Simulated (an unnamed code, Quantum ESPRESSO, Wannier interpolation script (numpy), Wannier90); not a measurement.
**Is honeycomb Pb sheet capped with H on both sides topological?**

Do the filled bands of honeycomb Pb sheet capped with H on both sides carry a topological index?

Method: PBE, plane waves, spinors with spin–orbit coupling, in the unnamed code.

## Step 1: The structure

The cell holds 4 atoms: 2 Pb and 2 H. Cell: a = 5.282 Å, b = 5.282 Å, c = 17.040 Å, α = 90.0°, β = 90.0°, γ = 120.0°. own sheet built from covalent radii, 13 A of vacuum; start for a relaxation. Vacuum lies along c.

 

## Step 2: Coarse relaxation

The built sheet is only a guess, so atoms and in-plane cell are relaxed first, cheaply: no spin–orbit coupling and a coarse mesh. The height of the cell is held.

input.yaml

```yaml
crystal:
  lattice:
    - [5.281864, 0.0, 0.0]
    - [-2.640932, 4.574229, 0.0]
    - [0.0, 0.0, 17.04]
  atoms:
    - { symbol: Pb, position: [0.33333333, 0.66666667, 0.51467136] }
    - { symbol: Pb, position: [0.66666667, 0.33333333, 0.48532864] }
    - { symbol: H, position: [0.33333333, 0.66666667, 0.6185446] }
    - { symbol: H, position: [0.66666667, 0.33333333, 0.3814554] }
kpoints:
  mp_grid: { grid: [4, 4, 1] }
scf:
  occupations: { method: fermi_dirac, width: 0.05 }
  max_iter: 100
hamiltonian:
  xc: pbe
relax:
  adjacent_minimum: "off"
  f_tol: 0.05
  max_steps: 40
  cell: { fix: [c, alpha, beta] }
```

Started as:

```bash
$ dft run input.yaml --threads 4 --pin off --max-ram 10240MiB --backend cpu --events-out ev --progress --plain --runs-dir out
```

Numbers of over 12 decimals in the logs are rounded to 6 here.

Output:

```text
Engine: dft, aarch64-unknown-linux-gnu
Pseudopotentials: kind: paw
Pseudopotential: Pb, paw, valence charge 14, recommended cutoff 420 eV (normal), Pb.paw
Pseudopotential: H, paw, valence charge 1, recommended cutoff 420 eV (normal), H.paw
Functional definition: PBE
  parameter kappa = 0.804
  parameter beta = 0.066725
  exchange = pbe_x(kappa = kappa, mu = beta*pi^2/3)
[...]
cell:  # Å, volume = 380.3842 Å³
    - [5.077046, 0.0, 0.0]
    - [-2.538523, 4.396851, 0.0]
    - [0.0, 0.0, 17.04]
  atoms:
    - { symbol: Pb, position: [0.333333, 0.666667, 0.522426] }
    - { symbol: Pb, position: [0.666667, 0.333333, 0.477574] }
    - { symbol: H, position: [0.333333, 0.666667, 0.629250] }
    - { symbol: H, position: [0.666667, 0.333333, 0.370750] }
[key lines of the parts left out:]
SCF converged after 6 iterations
Free energy (F): -23842.658278 eV
Fermi energy:    -2.419803 eV
P = ⅓ Tr σ = -0.0031 GPa (-0.031 kbar)
```

It took 3.2 s on 4 threads of Arm Neoverse V2, shared host; peak memory 0.54 GiB.

The steps of the relaxation:

```
step  energy less that of the first step (eV)  largest force component (eV/Å)  pressure (GPa)  volume (Å³)
   1                                   0.0000                          0.6542            0.09       411.69
   2                                  -0.0884                          0.0918           -0.36       405.26
   3                                  -0.1063                          0.0753           -0.26       399.47
   4                                  -0.1269                          0.1321           -0.02       383.26
   5                                  -0.1296                          0.0392            0.00       380.38
  6*                                  -0.1277                          0.0388            0.00       380.38
```

Relaxation steps marked * repeat the geometry before them on a plane-wave basis chosen anew for their cell, so energy and pressure can jump there.

Forces are held to the 12 operations that the run works with; a distortion that breaks them can't arise in this run.

```
cell as run  before  after  change
      a (Å)   5.282  5.077  -3.9 %
      b (Å)   5.282  5.077  -3.9 %
```

The atoms that moved most (Å, along periodic axes as changes of fractional coordinates times the final cell, across vacuum about the mean position):

```
atom     dx     dy      dz  length
  H4  0.000  0.000  -0.182   0.182
  H3  0.000  0.000   0.182   0.182
 Pb1  0.000  0.000   0.132   0.132
 Pb2  0.000  0.000  -0.132   0.132
```

## Step 3: Relaxation

A finer mesh and a tighter force limit carry the relaxation on; a new start also renews the basis for the changed cell.

input.yaml

```yaml
crystal:
  lattice:
    - [5.0770461332, 0.0, 0.0]
    - [-2.5385230666, 4.3968509275, 0.0]
    - [0.0, 0.0, 17.04]
  atoms:
    - { symbol: Pb, position: [0.3333333333, 0.6666666667, 0.5224259926] }
    - { symbol: Pb, position: [0.6666666667, 0.3333333333, 0.4775740074] }
    - { symbol: H, position: [0.3333333333, 0.6666666667, 0.6292499231] }
    - { symbol: H, position: [0.6666666667, 0.3333333333, 0.3707500769] }
kpoints:
  mp_grid: { grid: [6, 6, 1] }
scf:
  occupations: { method: fermi_dirac, width: 0.05 }
  max_iter: 100
hamiltonian:
  xc: pbe
relax:
  adjacent_minimum: "off"
  f_tol: 0.01
  max_steps: 60
  cell: { fix: [c, alpha, beta] }
```

Output:

```text
[...]
Crystal: 4 atoms, lattice volume = 380.384 Å³
Basis set: ecut = 420 eV, 7455 PW (Γ), exchange–correlation on 72×72×240 points (8 copies of the dense FFT grid, shifted against one another)
Bands: 19, of which v1, the nominal top of the filled ones, is band 15 counted from 1 (14 counted from 0)
Symmetry: 12 space group operations
[...]
k-points: 7 of 36
[...]
--- Relaxed structure (5 steps of the walk, 4 accepted, 1 SCFs on fresh bases) ---
[...]
cell:  # Å, volume = 375.3426 Å³
    - [5.043288, 0.0, 0]
    - [-2.521644, 4.367616, 0]
    - [0, 0, 17.04]
  atoms:
    - { symbol: Pb, position: [0.333333, 0.666667, 0.523494] }
    - { symbol: Pb, position: [0.666667, 0.333333, 0.476506] }
    - { symbol: H, position: [0.333333, 0.666667, 0.630132] }
    - { symbol: H, position: [0.666667, 0.333333, 0.369868] }
[key lines of the parts left out:]
SCF converged after 5 iterations
Free energy (F): -23842.709771 eV
Fermi energy:    -2.333406 eV
P = ⅓ Tr σ = -0.0023 GPa (-0.023 kbar)
```

Run time: 4.2 s. Hardware: 4 threads; peak memory 0.59 GiB; 15 s of CPU time.

Step by step:

```
step  energy less that of the first step (eV)  largest force component (eV/Å)  pressure (GPa)  volume (Å³)
   1                                   0.0000                          0.0569           -0.05       380.38
   2                                   0.0304                          0.4066           -0.21       377.29
   3                                  -0.0015                          0.0026           -0.04       378.46
   4                                  -0.0022                          0.0125           -0.02       376.29
   5                                  -0.0024                          0.0046            0.00       375.34
  6*                                  -0.0020                          0.0047            0.00       375.34
```

Relaxation steps marked * repeat the geometry before them on a plane-wave basis chosen anew for their cell, so energy and pressure can jump there. Relaxation step 2 was tried and not accepted.

Forces are held to the 12 operations that the run works with; a distortion that breaks them can't arise in this run.

```
cell as run  before  after  change
      a (Å)   5.077  5.043  -0.7 %
      b (Å)   5.077  5.043  -0.7 %
```

The atoms that moved most (Å, along periodic axes as changes of fractional coordinates times the final cell, across vacuum about the mean position):

```
atom     dx     dy      dz  length
 Pb2  0.000  0.000  -0.018   0.018
 Pb1  0.000  0.000   0.018   0.018
  H3  0.000  0.000   0.015   0.015
  H4  0.000  0.000  -0.015   0.015
```

## Step 4: Self-consistent run, the unnamed code

Spin–orbit coupling can change the order of the bands, so the run uses two-component states.

input.yaml

```yaml
crystal:
  lattice:
    - [5.0432883731, 0.0, 0.0]
    - [-2.5216441865, 4.3676158497, 0.0]
    - [0.0, 0.0, 17.04]
  atoms:
    - { symbol: Pb, position: [0.3333333333, 0.6666666667, 0.523494408] }
    - { symbol: Pb, position: [0.6666666667, 0.3333333333, 0.476505592] }
    - { symbol: H, position: [0.3333333333, 0.6666666667, 0.6301319028] }
    - { symbol: H, position: [0.6666666667, 0.3333333333, 0.3698680972] }
kpoints:
  mp_grid: { grid: [5, 5, 1] }
  band_path:
    path:
      - [0.0, 0.0, 0.0]
      - [0.5, 0.0, 0.0]
      - [0.3333333333, 0.3333333333, 0.0]
      - [0.0, 0.0, 0.0]
    npoints: 15
scf:
  occupations: { method: fermi_dirac, width: 0.05 }
  n_extra_bands: 12
  max_iter: 120
hamiltonian:
  xc: pbe
magnetization:
  noncollinear: true
  spin_orbit: true
output:
  write_bands: true
  eigenvalues: true
checkpoint:
  write: ck
```

Output:

```text
[...]
non-collinear run that drives no moment, with spin-orbit: no starting moment large enough to seed its density (crystal.atoms[].spin), no starting occupations that ask for one, no magnetisation constraint and no magnetic field, so the semilocal B_xc is pinned to zero
Crystal: 4 atoms, lattice volume = 375.343 Å³
Basis set: ecut = 420 eV, 7383 PW (Γ)
[...]
k-point 0: bands = [... 26 lower, -3.6398, -3.6398, -2.8409, -2.8409, -1.6679, -1.6679, 0.3959, 0.3959, ... 8 higher]
  k-point 1: bands = [... 26 lower, -4.3325, -4.3325, -2.8094, -2.8094, -1.4367, -1.4367, 0.7500, 0.7500, ... 8 higher]
  k-point 2: bands = [... 26 lower, -4.6448, -4.6448, -3.2502, -3.2502, -1.4555, -1.4555, 1.0721, 1.0721, ... 8 higher]
  k-point 4: bands = [... 26 lower, -4.7825, -4.7825, -3.9400, -3.9400, -0.2799, -0.2799, 1.0971, 1.0971, ... 8 higher]
[key lines of the parts left out:]
SCF converged after 7 iterations
Magnetization: |M| = 0.0000 μB,  M = (+0.0000, +0.0000, +0.0000) μB
Free energy (F): -23920.135060 eV
Fermi energy:    -2.195127 eV
```

It took 21 s on 4 threads; peak memory 1.4 GiB.

This step gave:

- Fermi energy: -2.195 eV
- gap, the smaller of mesh and path: 1.026 eV

The run, held to time reversal, converged; its Fermi energy lies at -2.20 eV on this program's zero.

## Step 5: Topological invariants

The run restarts from the converged density, follows the filled states over planes of the zone, and reads parities where the symmetry of the state allows it.

input.yaml, the sections that differ from step 4:

```yaml
kpoints:
  mp_grid: { grid: [5, 5, 1] }
checkpoint:
  read: ck
output:
  topological_invariants: true
# crystal, scf, hamiltonian, magnetization: as in step 4
```

Output:

```text
[...]
Crystal: 4 atoms, lattice volume = 375.343 Å³
Basis set: ecut = 420 eV, 7383 PW (Γ)
Bands: 42, of which v1, the nominal top of the filled ones, is band 30 counted from 1 (29 counted from 0)
Symmetry: 12 space group operations + 12 with time reversal
[...]
k-points: 5 of 25
[...]
--- Topological invariants of the lowest 30 bands, as many as the electrons (of this functional, at the state reached) ---
  two sampled axes: the sheet's index is ν = 1
  bands 30 and 31 are separated throughout the plane, as estimated from the states at the SCF's k-points
  smallest direct gap kept (no minimum is searched for): 1.0791 eV, known to 6.3e-4 eV, at k = (0.0073, 0.9000, 0.0000) in reciprocal vectors
  plane       ν
  k3 = 0      1
[key lines of the parts left out:]
Converged-ψ floor refinement (derivative, response, wavefunction or occupation consumer): ⟨swp⟩=9.2  Hψ=1042  notcnv=0
SCF converged after 3 iterations
Magnetization: |M| = 0.0000 μB,  M = (+0.0000, +0.0000, +0.0000) μB
Free energy (F): -23920.135060 eV
Fermi energy:    -2.195091 eV
```

Wall time 15 s (4 threads); peak memory 1.2 GiB.

Planes of the zone:

```
normal   place  result
    b3  centre   ν = 1
```

Odd-parity filled bands at the time-reversal-invariant points:

```
              k  odd bands
(0.0, 0.0, 0.0)         14
(0.0, 0.5, 0.0)         16
(0.5, 0.0, 0.0)         16
(0.5, 0.5, 0.0)         16
```

The Z₂ index is 1: the filled bands are those of a quantum spin Hall system, with protected edge states across the direct gap.

## Step 6: What came out

```json
{"direct gap between filled and empty bands": "open", "Z₂ index of the sheet": "1"}
```

In words: The Z₂ index is 1: the filled bands are those of a quantum spin Hall system, with protected edge states across the direct gap. Semilocal functionals can invert narrow gaps falsely.

[Logs and program files are shortened in this print: banners, set-up blocks, solver, clock and traceback lines can be left out without a mark of their own.]

[Logs are printed without paths, hosts, clocks, repeated set-up lines and the standing remarks that a program may print on its own settings, such as how far it seeks lower states.]

[Hosts, paths, dates, database ids (printed as entryN), source tags and the programs' standing remarks are cut or masked in the printed files.]

[Where a cell is said to come from a database of computed structures, the database is the Materials Project.]

[Lattice constants of own cells that a recipe calls measured were typed without a cited source.]

[This study's Quantum ESPRESSO runs used version 7.5.]
